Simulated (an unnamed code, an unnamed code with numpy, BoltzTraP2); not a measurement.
**Band extrema and thermoelectric coefficients of Ag3TeF (invented, antiperovskite type)**

How do electrons and holes move in Ag3TeF (invented, antiperovskite type)? Find the band edges, their curvature and the transport coefficients against doping.

Calculated with the unnamed code; DFT PBEsol, scalar-relativistic, plane waves, PAW.

Report form: the programs' logs are mostly left out.

## (1) Set-up

The structure is cubic, space group Pm-3m (No. 221). The conventional cell has a = 6.720 Å, b = 6.720 Å, c = 6.720 Å, α = 90.00°, β = 90.00°, γ = 90.00°. Nearest to F lie 12 Ag at 4.75 Å. Nearest to Te lie 6 Ag at 3.36 Å. Ag has 2 Te at 3.36 Å nearest. Farther neighbours and most contacts between anions are not listed.

## (2) A first look on a coarse mesh

A coarse mesh with broad smearing shows cheaply whether there is a gap and how far the cell is from rest. The later settings follow from it.

input.yaml reads:

```yaml
crystal:
  lattice:
    - [6.72, 0.0, 0.0]
    - [0.0, 6.72, 0.0]
    - [0.0, 0.0, 6.72]
  atoms:
    - { symbol: F, position: [0.0, 0.0, 0.0] }
    - { symbol: Te, position: [0.5, 0.5, 0.5] }
    - { symbol: Ag, position: [0.5, 0.5, 0.0] }
    - { symbol: Ag, position: [0.5, 0.0, 0.5] }
    - { symbol: Ag, position: [0.0, 0.5, 0.5] }
kpoints:
  mp_grid: { grid: [4, 4, 4] }
hamiltonian:
  xc: pbesol
scf:
  occupations: { method: gaussian, width: 0.1 }
output:
  forces: true
  stress: true
  eigenvalues: true
```

Launch:

```console
dft run input.yaml --threads 4 --pin off --max-ram 9216MiB --backend cpu --events-out ev --progress --plain --runs-dir out
```

Elapsed: 1.5 s, on 4 threads of AMD EPYC 9R45, shared host; peak memory 0.75 GiB; 5.3 s of CPU time.

Numbers from this step:

```
free energy                  : -30260.5560 eV
energy at zero smearing      : -30260.5463 eV
smearing term TS             : 0.01939 eV
pressure                     : -4.076 GPa
energy per atom              : -6052.1093 eV
volume per atom              : 60.69 Å³
gap on the ground-state mesh : 0 eV
```

The cell starts stretched (-4.1 GPa), and the mesh shows no gap.

## (3) Relaxing the structure, smearing width 0.1 eV

Gaps and masses hang on the geometry, which is therefore relaxed at this level first.

input.yaml: that of step 2 with these lines changed.

```diff
@@ -12,3 +12,3 @@
 kpoints:
-  mp_grid: { grid: [4, 4, 4] }
+  mp_grid: { grid: [6, 6, 6] }
 hamiltonian:
@@ -21 +21,6 @@
   eigenvalues: true
+relax:
+  adjacent_minimum: "off"
+  f_tol: 0.005
+  max_steps: 80
+  cell: { stress_tol: 0.05 }
```

Run time: 14 s. Hardware: 4 threads; peak memory 0.88 GiB.

The steps of the relaxation:

| step | energy less that of the first step (eV) | largest force component (eV/Å) | pressure (GPa) | volume (Å³) |
| --- | --- | --- | --- | --- |
| 1 | 0.0000 | 0.0000 | -4.07 | 303.46 |
| 2 | -1.1787 | 0.0000 | -4.76 | 261.21 |
| 3 | -2.4048 | 0.0000 | -5.38 | 223.07 |
| 4 | -3.5964 | 0.0000 | -5.48 | 188.84 |
| 5 | -4.5543 | 0.0000 | -3.93 | 158.31 |
| 6 | -4.8359 | 0.0000 | 2.02 | 131.25 |
| 7 | -4.8628 | 0.0000 | -0.59 | 139.35 |
| 8 | -4.8680 | 0.0000 | -0.04 | 137.37 |
| 9* | -4.8558 | 0.0000 | -0.15 | 137.37 |
| 10 | -4.8564 | 0.0000 | 0.00 | 136.90 |
| 11* | -4.8561 | 0.0000 | 0.00 | 136.90 |

Relaxation steps marked * repeat the geometry before them on a plane-wave basis chosen anew for their cell, so energy and pressure can jump there.

The run keeps the 48 symmetry operations that it works with, so distortions that break them were not tested.

```csv
cell as run,before,after,change
a (Å),6.720,5.154,-23.3 %
b (Å),6.720,5.154,-23.3 %
c (Å),6.720,5.154,-23.3 %
volume (Å³/atom),60.69,27.38,-54.9 %
```

This step gave:

```
free energy                         : -30265.4050 eV
pressure                            : -0.004991 GPa
energy per atom                     : -6053.0810 eV
volume per atom                     : 27.38 Å³
VBM k                               : 0, -0.5, -0.5
CBM k                               : 0, 0, 0
gap on the ground-state mesh        : 1.482 eV
direct gap on the ground-state mesh : 1.690 eV
```

The relaxation ends with a pressure of 0.00 GPa.

## (4) Relaxing the structure, smearing width 0.02 eV

This relaxation starts from the cell in which the run before ended, with a plane-wave basis chosen for that cell.

input.yaml, the sections that differ from step 3:

```yaml
crystal:
  lattice:
    - [5.1538550481, 0.0, 0.0]
    - [0.0, 5.1538550481, 0.0]
    - [0.0, 0.0, 5.1538550481]
  atoms:
    - { symbol: F, position: [0.0, 0.0, 0.0] }
    - { symbol: Te, position: [0.5, 0.5, 0.5] }
    - { symbol: Ag, position: [0.5, 0.5, 0.0] }
    - { symbol: Ag, position: [0.5, 0.0, 0.5] }
    - { symbol: Ag, position: [0.0, 0.5, 0.5] }
scf:
  occupations: { method: gaussian, width: 0.02 }
# kpoints, hamiltonian, output, relax: as in step 3
```

It took 1.5 s on 4 threads; peak memory 0.59 GiB; 5.1 s of CPU time.

Little changed from the start: no atom moved by 0.005 Å and no cell edge by 0.1 %.

Numbers from this step:

```
pressure : -0.004992 GPa
```

## (5) Tighter thresholds

The runs that follow take small differences, which need a base closer to rest than an ordinary relaxation gives.

input.yaml: that of step 4 with these lines changed.

```diff
@@ -16,3 +16,3 @@
 scf:
-  occupations: { method: gaussian, width: 0.02 }
+  occupations: { method: fixed }
 output:
@@ -23,4 +23,4 @@
   adjacent_minimum: "off"
-  f_tol: 0.005
-  max_steps: 80
-  cell: { stress_tol: 0.05 }
+  f_tol: 0.001
+  max_steps: 60
+  cell: { stress_tol: 0.01 }
```

It took 1.5 s on 4 threads; peak memory 0.59 GiB.

Little changed from the start: no atom moved by 0.005 Å and no cell edge by 0.1 %.

## (6) Bands over the whole zone

A mesh of 10×10×10 points at fixed density shows where the extrema lie and feeds the interpolation.

input.yaml, the sections that differ from step 5:

```yaml
kpoints:
  mp_grid: { grid: [6, 6, 6] }
  band_path:
    path:
      - [[0.0, 0.0, 0.0], [0.0, 0.5, 0.0], [0.5, 0.5, 0.0], [0.0, 0.0, 0.0], [0.5, 0.5, 0.5], [0.0, 0.5, 0.0]]
      - [[0.5, 0.5, 0.5], [0.5, 0.5, 0.0]]
    npoints: 8
scf:
  occupations: { method: gaussian, width: 0.01 }
  n_extra_bands: 11
output:
  eigenvalues: true
  boltztrap: { nscf_kmesh: [10, 10, 10] }
checkpoint:
  read: start.run
  write: ck
  compress: false
  write_wavefunctions: false
  write_every: 100000
# crystal, hamiltonian: as in step 5
# relax: removed
```

Elapsed: 2.2 s, on 4 threads; peak memory 0.59 GiB.

The electronic bands at the labelled points (eV, zero at the Fermi level of the run; v1 is the highest filled band, c1 the lowest empty one):

| point | v4 | v3 | v2 | v1 | c1 | c2 | c3 | c4 |
| --- | --- | --- | --- | --- | --- | --- | --- | --- |
| Γ | -3.59 | -0.95 | -0.95 | -0.95 | 0.74 | 1.42 | 1.42 | 6.27 |
| halfway | -2.94 | -1.06 | -0.94 | -0.94 | 1.10 | 1.51 | 2.82 | 5.53 |
| X | -2.50 | -1.15 | -0.94 | -0.94 | 1.18 | 1.61 | 4.68 | 4.85 |
| halfway | -2.14 | -0.91 | -0.89 | -0.85 | 1.25 | 2.63 | 3.07 | 4.80 |
| M | -1.80 | -0.88 | -0.74 | -0.74 | 1.11 | 1.52 | 4.76 | 4.76 |
| halfway | -2.52 | -0.98 | -0.92 | -0.86 | 1.28 | 2.89 | 2.93 | 3.67 |
| Γ | -3.59 | -0.95 | -0.95 | -0.95 | 0.74 | 1.42 | 1.42 | 6.27 |
| halfway | -2.25 | -0.92 | -0.92 | -0.83 | 2.96 | 2.96 | 3.03 | 3.59 |
| R | -1.65 | -1.22 | -1.22 | -1.22 | 2.15 | 2.15 | 2.15 | 6.69 |
| halfway | -1.85 | -1.06 | -0.81 | -0.81 | 2.76 | 2.89 | 3.02 | 3.07 |
| X | -2.50 | -1.15 | -0.94 | -0.94 | 1.18 | 1.61 | 4.68 | 4.85 |
| jump to R | -1.65 | -1.22 | -1.22 | -1.22 | 2.15 | 2.15 | 2.15 | 6.69 |
| halfway | -1.71 | -1.06 | -0.87 | -0.87 | 1.84 | 3.02 | 3.02 | 3.04 |
| M | -1.80 | -0.88 | -0.74 | -0.74 | 1.11 | 1.52 | 4.76 | 4.76 |

The path shows an indirect gap of 1.48 eV (valence top at M, conduction bottom at Γ). The least direct gap is 1.69 eV.

## (7) Locating the extrema

An extremum need not lie on a mesh point. Small steps around each candidate give slope and curvature, and a Newton step moves towards the true extremum.

input.yaml, the sections that differ from step 6:

```yaml
kpoints:
  mp_grid: { grid: [6, 6, 6] }
output:
  eigenvalues: true
  eigenstates:
    kpoints:
      - [0.3, 0.3, 0.3]
      - [0.35, 0.3, 0.3]
      - [0.3, 0.35, 0.3]
      - [0.3, 0.3, 0.35]
      - [0.335355339, 0.335355339, 0.3]
      - [0.335355339, 0.264644661, 0.3]
      - [0.335355339, 0.3, 0.335355339]
      - [0.335355339, 0.3, 0.264644661]
      - [0.3, 0.335355339, 0.335355339]
      - [0.3, 0.335355339, 0.264644661]
      - [0.25, 0.3, 0.3]
      - [0.3, 0.25, 0.3]
      - [0.3, 0.3, 0.25]
      - [0.264644661, 0.264644661, 0.3]
      - [0.264644661, 0.335355339, 0.3]
      - [0.264644661, 0.3, 0.264644661]
      - [0.264644661, 0.3, 0.335355339]
      - [0.3, 0.264644661, 0.264644661]
      - [0.3, 0.264644661, 0.335355339]
# crystal, hamiltonian, scf, checkpoint: as in step 6
```

Run time: 1 s. Hardware: 4 threads; peak memory 0.55 GiB; 3.4 s of CPU time.

## (8) Locating the extrema

input.yaml, the sections that differ from step 7:

```yaml
output:
  eigenvalues: true
  eigenstates:
    kpoints:
      - [0.312833886, 0.312833886, 0.312833886]
      - [0.329500552, 0.312833886, 0.312833886]
      - [0.312833886, 0.329500552, 0.312833886]
      - [0.312833886, 0.312833886, 0.329500552]
      - [0.324618999, 0.324618999, 0.312833886]
      - [0.324618999, 0.301048773, 0.312833886]
      - [0.324618999, 0.312833886, 0.324618999]
      - [0.324618999, 0.312833886, 0.301048773]
      - [0.312833886, 0.324618999, 0.324618999]
      - [0.312833886, 0.324618999, 0.301048773]
      - [0.296167219, 0.312833886, 0.312833886]
      - [0.312833886, 0.296167219, 0.312833886]
      - [0.312833886, 0.312833886, 0.296167219]
      - [0.301048773, 0.301048773, 0.312833886]
      - [0.301048773, 0.324618999, 0.312833886]
      - [0.301048773, 0.312833886, 0.301048773]
      - [0.301048773, 0.312833886, 0.324618999]
      - [0.312833886, 0.301048773, 0.301048773]
      - [0.312833886, 0.301048773, 0.324618999]
# crystal, kpoints, hamiltonian, scf, checkpoint: as in step 7
```

Wall time 0.97 s (4 threads); peak memory 0.53 GiB.

## (9) Curvature at the band edges

The curvature is taken from levels at small steps around each extremum, in 13 directions and at two step lengths.

input.yaml, the sections that differ from step 8:

```yaml
output:
  eigenvalues: true
  eigenstates:
    kpoints:
      - [0.0, 0.0, 0.0]
      - [0.006562092, 0.0, 0.0]
      - [0.0, 0.006562092, 0.0]
      - [0.0, 0.0, 0.006562092]
      - [0.0046401, 0.0046401, 0.0]
      - [0.0046401, -0.0046401, 0.0]
      - [0.0046401, 0.0, 0.0046401]
      - [0.0046401, 0.0, -0.0046401]
      [... 204 more points cut here ...]
# crystal, kpoints, hamiltonian, scf, checkpoint: as in step 8
```

Elapsed: 4.2 s, on 4 threads; peak memory 0.98 GiB; 16 s of CPU time.

Numbers from this step:

| Property | Result |
| --- | --- |
| gap | 1.482 eV |
| least direct gap at the extrema | 1.690 eV |

Principal masses from central differences at 0.008 and 0.03 1/Å; none where several bands meet, where no mass tensor could be fitted or where the gap at the point is too small for a parabola. Band extrema:

```csv
band,point,k1,k2,k3,valleys in the zone,degeneracy,E - E_VBM (eV),direct gap there (eV),m1 (m_e),m2 (m_e),m3 (m_e),DOS mass of one valley (m_e),conductivity mass (m_e),non-parabolicity (1/eV)
conduction,Γ,0,0,0,1,1,1.482,1.69,0.299,0.299,0.299,0.299,0.299,-
conduction,M,0,-0.5,-0.5,3,1,1.853,1.853,0.152,1.9,1.9,0.82,0.394,-
valence,M,0,-0.5,-0.5,3,2,0,1.853,-,-,-,-,-,-
valence,Γ-R 0.62,0.3124,0.3124,0.3124,8,1,-0.0485,3.703,1.19,17.3,17.3,7.08,3.15,-
```

Cartesian directions of the cell. Directional masses, by row:

| band | point | branch from the edge | offset from the edge (eV) | m along 100 (m_e) | m along 010 (m_e) | m along 001 (m_e) | m along 110 (m_e) | m along 101 (m_e) | m along 011 (m_e) | m along 111 (m_e) |
| --- | --- | --- | --- | --- | --- | --- | --- | --- | --- | --- |
| conduction | Γ | 1 | 0 | 0.299 | 0.299 | 0.299 | 0.299 | 0.299 | 0.299 | 0.299 |
| conduction | M | 1 | 0 | 0.152 | 1.9 | 1.9 | 0.282 | 0.282 | 1.9 | 0.394 |
| valence | M | 1 | 0 | 3.14 | 3.74 | 3.74 | 3.44 | 3.44 | 4.98 | 4.16 |
| valence | M | 2 | 0 | 3.14 | 1.17 | 1.17 | 1.73 | 1.73 | 1.1 | 1.42 |
| valence | Γ-R 0.62 | 1 | 0 | 3.12 | 3.12 | 3.12 | 1.75 | 1.75 | 1.75 | 1.18 |

The band alignment (eV, zero at the valence-band maximum):

```csv
,energy (eV)
conduction Γ,1.48
conduction M,1.85
valence M,0.00
valence M,0.00
valence Γ-R 0.62,-0.05
```

The refined gap is 1.482 eV, within a few meV of the value on the ground-state mesh. Spin–orbit coupling is left out, and with these heavy atoms it can move the edges and change the masses.

## (10) Boltzmann transport at constant relaxation time

The bands are interpolated by star functions and summed on a fine mesh. With rigid bands and one relaxation time τ, the Seebeck coefficient is free of τ and the conductivities scale with it.

This step: DFT PBEsol, scalar-relativistic, plane waves, PAW (unnamed code with numpy post-processing).

This step gave:

```
hole density-of-states mass at 300 K     : 13.9 m_e, all valleys
electron density-of-states mass at 300 K : 0.308 m_e, all valleys; rough where light
gap used                                 : 1.482 eV
```

Rigid bands, constant relaxation time; rows that the mesh does not resolve are left out; x, y and z agree. Transport, by row, the first 40 of 48 rows:

```csv
T (K),"doping (cm^-3, + holes)",mu - E_VBM (eV),S x (uV/K),sigma/tau x (1/(Ω m s)),kappa_e/tau x (W/(m K s)),S² sigma/tau x (W/(m K² s)),"R_H, B along z (cm³/C)",Lorenz number (1e-8 V²/K²),conductivity mass (m_e),minority/majority carriers,mean S with tau ~ 1/DOS (uV/K)
300,-1.00e21,1.924,-84.2,4.69e19,3.56e14,3.32e11,-0.00131,2.53,0.601,6.20e-33,6.2
300,-3.00e20,1.821,-68.6,1.50e19,1.46e14,7.05e10,-0.011,3.24,0.564,1.10e-30,28.2
300,-1.00e20,1.694,-52.2,6.45e18,4.79e13,1.75e10,-0.0534,2.48,0.437,4.50e-28,-5.4
300,-3.00e19,1.585,-93.1,2.35e18,1.53e13,2.04e10,-0.2,2.17,0.36,1.00e-25,-50.4
300,-1.00e19,1.524,-159.5,8.39e17,5.01e12,2.13e10,-0.615,1.99,0.336,3.30e-24,-114
300,-3.00e18,1.479,-250.3,2.58e17,1.47e12,1.62e10,-2.06,1.9,0.327,6.10e-23,-200.4
300,-1.00e18,1.447,-340.8,8.69e16,4.85e11,1.01e10,-6.2,1.86,0.324,6.50e-22,-289.3
300,-1.00e17,1.385,-537.3,8.73e15,4.83e10,2.52e9,-61.9,1.84,0.323,6.90e-20,-485.1
300,1.00e17,0.2449,1038,6.41e14,2.68e9,6.91e8,28.2,1.39,4.4,7.00e-20,970.2
300,1.00e18,0.1854,839.7,6.41e15,2.68e10,4.52e9,2.81,1.39,4.4,7.00e-22,771.8
300,3.00e18,0.157,745,1.92e16,8.04e10,1.07e10,0.938,1.39,4.4,7.80e-23,677.2
300,1.00e19,0.1258,641.3,6.41e16,2.68e11,2.64e10,0.281,1.39,4.4,7.00e-24,573.5
300,3.00e19,0.0973,546.8,1.92e17,8.03e11,5.74e10,0.0931,1.39,4.4,7.70e-25,479.3
300,1.00e20,0.0658,443.6,6.38e17,2.66e12,1.26e11,0.0274,1.39,4.41,6.90e-26,376.9
300,3.00e20,0.0365,350.2,1.90e18,7.88e12,2.33e11,0.00862,1.38,4.45,7.30e-27,286
300,1.00e21,0.0021,250.1,6.19e18,2.52e13,3.87e11,0.00209,1.36,4.55,5.80e-28,194.5
600,-1.00e21,1.895,-138.5,4.50e19,6.68e14,8.63e11,-8.29e-4,2.48,0.626,5.30e-16,7
600,-3.00e20,1.777,-147.7,1.51e19,3.30e14,3.29e11,-0.0101,3.66,0.561,1.70e-14,15.2
600,-1.00e20,1.662,-138.9,6.03e18,1.26e14,1.16e11,-0.0497,3.49,0.467,4.70e-13,-28.7
600,-3.00e19,1.553,-184.4,2.10e18,3.55e13,7.15e10,-0.192,2.81,0.402,1.30e-11,-101.7
600,-1.00e19,1.477,-260.1,7.42e17,1.13e13,5.02e10,-0.594,2.54,0.38,1.70e-10,-183.9
600,-3.00e18,1.407,-356.8,2.27e17,3.32e12,2.90e10,-2,2.43,0.372,2.20e-9,-282.2
600,-1.00e18,1.348,-449.5,7.63e16,1.10e12,1.54e10,-6.02,2.4,0.369,2.10e-8,-375.2
600,-1.00e17,1.228,-647,7.65e15,1.10e11,3.20e9,-60.3,2.39,0.368,2.10e-6,-572.9
600,1.00e17,0.5524,1091,4.66e14,2.23e9,5.54e8,-5.61,0.799,6.05,2.10e-6,1041
600,1.00e18,0.4334,892.3,4.66e15,2.15e10,3.71e9,-0.558,0.77,6.05,2.10e-8,871.3
600,3.00e18,0.3766,797.6,1.40e16,6.46e10,8.89e9,-0.186,0.77,6.05,2.40e-9,776.8
600,1.00e19,0.3143,693.9,4.66e16,2.15e11,2.24e10,-0.0562,0.77,6.05,2.10e-10,673.1
600,3.00e19,0.2574,599.2,1.40e17,6.46e11,5.01e10,-0.019,0.77,6.05,2.40e-11,578.5
600,1.00e20,0.1949,495.4,4.65e17,2.15e12,1.14e11,-0.00601,0.771,6.06,2.10e-12,475.1
600,3.00e20,0.1374,400.7,1.39e18,6.43e12,2.23e11,-0.00229,0.772,6.09,2.30e-13,381.1
600,1.00e21,0.0727,296.6,4.54e18,2.12e13,4.00e11,-9.86e-4,0.778,6.21,2.00e-14,279.8
900,-1.00e21,1.858,-174.3,4.39e19,9.11e14,1.33e12,-4.41e-4,2.31,0.642,3.10e-10,-13.9
900,-3.00e20,1.719,-213.8,1.46e19,4.37e14,6.66e11,-0.00819,3.33,0.58,6.20e-9,-21.1
900,-1.00e20,1.601,-243,5.47e18,1.89e14,3.23e11,-0.0407,3.84,0.515,8.50e-8,-75.3
900,-3.00e19,1.485,-304.6,1.79e18,6.18e13,1.66e11,-0.164,3.83,0.471,1.30e-6,-158.5
900,-1.00e19,1.391,-384,6.20e17,2.10e13,9.14e10,-0.517,3.76,0.455,1.30e-5,-245.9
900,-3.00e18,1.294,-481.9,1.88e17,6.33e12,4.38e10,-1.75,3.73,0.448,1.50e-4,-346.8
900,-1.00e18,1.208,-574.7,6.32e16,2.13e12,2.09e10,-5.28,3.75,0.447,0.0013,-440.6
900,-1.00e17,1.038,-750.3,7.13e15,4.00e11,4.01e9,-46.7,6.23,-,0.11,-628.7
```

Mean of the diagonal. Seebeck coefficient against p-type doping:

| p-type doping (cm^-3) | 300 K (μV/K) | 600 K (μV/K) | 900 K (μV/K) |
| --- | --- | --- | --- |
| 1.0e17 | 1038 | 1091 | -252 |
| 1.0e18 | 840 | 892 | 862 |
| 3.0e18 | 745 | 798 | 810 |
| 1.0e19 | 641 | 694 | 711 |
| 3.0e19 | 547 | 599 | 617 |
| 1.0e20 | 444 | 495 | 513 |
| 3.0e20 | 350 | 401 | 419 |
| 1.0e21 | 250 | 297 | 314 |

The density of states has structure finer than the step of the table below, so its rows give means over 0.1 eV, whole bins alone (the curve runs from -1.5 to 2.98 eV). Peaks (eV: height): -0.20: 39.7, 2.02: 4.93.

The density of states by energy, zero at the valence-band maximum; means over each step:

```
energy (eV)  density of states (states/eV/cell)
       -1.4                                3.20
       -1.3                                2.93
       -1.2                                2.79
       -1.1                                2.93
       -1.0                                2.08
       -0.9                               0.401
       -0.8                                   0
       -0.7                                   0
       -0.6                                   0
       -0.5                               0.134
       -0.4                                1.64
       -0.3                                7.61
       -0.2                                26.6
       -0.1                                20.2
        0.0                                3.77
        0.1                                   0
        0.2                                   0
        0.3                                   0
        0.4                                   0
        0.5                                   0
        0.6                                   0
        0.7                                   0
        0.8                                   0
        0.9                                   0
        1.0                                   0
        1.1                                   0
        1.2                                   0
        1.3                                   0
        1.4                                   0
        1.5                              0.0192
        1.6                              0.0653
        1.7                               0.121
        1.8                               0.259
        1.9                                1.21
        2.0                                3.44
        2.1                                2.58
        2.2                                2.09
        2.3                                2.37
        2.4                                2.20
        2.5                                1.81
        2.6                                1.86
        2.7                                1.99
        2.8                                1.97
        2.9                                2.35
```

Settings: bands on 10×10×10 points, 416 star functions (5 a point), sums on 70×70×70; no shift of the gap.

The thermal density-of-states mass of electrons, 0.31 mₑ, agrees with 0.30 mₑ from the curvature and the valley count.

[end of part 1 of 2]

[Launcher and loader lines and one remark on files are left out of these logs.]

[Logs are printed without paths, hosts, clocks, repeated set-up lines and the standing remarks that a program may print on its own settings, such as how far it seeks lower states.]

[Hosts, paths, dates, database ids (printed as entryN), source tags and the programs' standing remarks are cut or masked in the printed files.]
